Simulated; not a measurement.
# NiTe2 monolayer (1T): vibrational entropy S against temperature, fitted and tested on a withheld row

System: NiTe2 monolayer (1T), 1 Ni and 2 Te in the cell. Cell as run: a = 3.701, b = 3.701, c = 30.424 Å, angles 90.0, 90.0, 120.0°, 3 atoms. From the study “NiTe2 monolayer (1T): phonons and vibrational spectra”.

Method: DFT PBEsol, scalar-relativistic, plane waves, PAW; PAW set soft_1. Settings shared by all rows: cutoff 420 eV, 20×20×1 k-mesh, 4×4×1 q-mesh, Methfessel-Paxton occupations, smearing width 0.2 eV, PAW set soft 1. This run has no spin polarisation, although Ni can carry a moment. Values taken over the cell's volume include its vacuum. The program's warnings: symmetry narrowed by fft grid. The phonon runs are without spin polarisation, although Ni often carries a moment. In a sheet or slab the interpolated bending branch near Γ is rough, since the rotational sum rule isn't imposed. Spin-orbit coupling is left out, which can matter for the heavy elements here. The starting cell was built on a prototype and not taken from a measurement. These are harmonic frequencies at zero temperature: anharmonic shifts, linewidths and thermal expansion are left out.

Harmonic thermodynamic functions per atom, from the density of states. Interpolated from a 4×4×1 q mesh.

The table, with one value held back:

```csv
temperature (K),vibrational entropy S (J/mol-atom/K)
0,0.00
100,17.42
200,31.66
300,41.09
400,48.02
500,53.46
600,57.94
700,?
800,65.05
900,67.97
1000,70.58
```

What vibrational entropy S should the row at temperature = 700 K hold? Fit a suitable law to the other rows.

**Law.** At high temperature the harmonic entropy is S = 3R [ln(T/θ₀) + 1] + b/T², with kθ₀ the geometric mean of ħω, so S − 3R ln T is a straight line in 1/T² (3R = 24.943 J/(mol K), T in K). Only rows from 300 K up are used. In symbols, S − 3R ln T = c0 + c1 (10⁴/T²), with vibrational entropy S in J/mol-atom/K.

**Fit.** Least squares on 7 rows: the means are 0.0399084 for 10⁴/T² and -101.557 for S − 3R ln T; the sums about the means are Sxx = 0.00797109 and Sxy = 0.0426194. So c1 = Sxy/Sxx = 5.3467 and c0 = -101.557 − c1 × 0.0399084 = -101.77.

```csv
temperature (K),10⁴/T²,S − 3R ln T,computed,fit,computed − fit
300,0.11111,-101.1817,41.09,41.096,-0.006
400,0.0625,-101.4275,48.02,48.012,0.008
500,0.04,-101.5535,53.46,53.457,0.003
600,0.027778,-101.6212,57.94,57.940,0.000
800,0.015625,-101.6869,65.05,65.050,0.000
900,0.012346,-101.7049,67.97,67.971,-0.001
1000,0.01,-101.7229,70.58,70.586,-0.006
```

The intercept is 3R (1 − ln θ₀), so θ₀ = exp(1 − c0/3R) = 161 K, or 112 cm⁻¹.

**Prediction.** At temperature = 700 K, 10⁴/T² = 0.020408, the fit gives S − 3R ln T = -101.6609, so the law predicts 61.745 J/mol-atom/K. The computed value is 61.75 J/mol-atom/K, within one unit of its last digit of the prediction. The row lies between fitted rows, so this is an interpolation.

Run time: 14 min on 8 threads of Arm Neoverse V2, shared host (DFPT phonons, PBEsol, NiTe2, 3 atoms, k-mesh 20×20×1, cutoff 420 eV, q-mesh 4×4×1).

[Logs are printed without paths, hosts, clocks, repeated set-up lines and the standing remarks that a program may print on its own settings, such as how far it seeks lower states.]

[Hosts, paths, dates, database ids (printed as entryN), source tags and the programs' standing remarks are cut or masked in the printed files.]
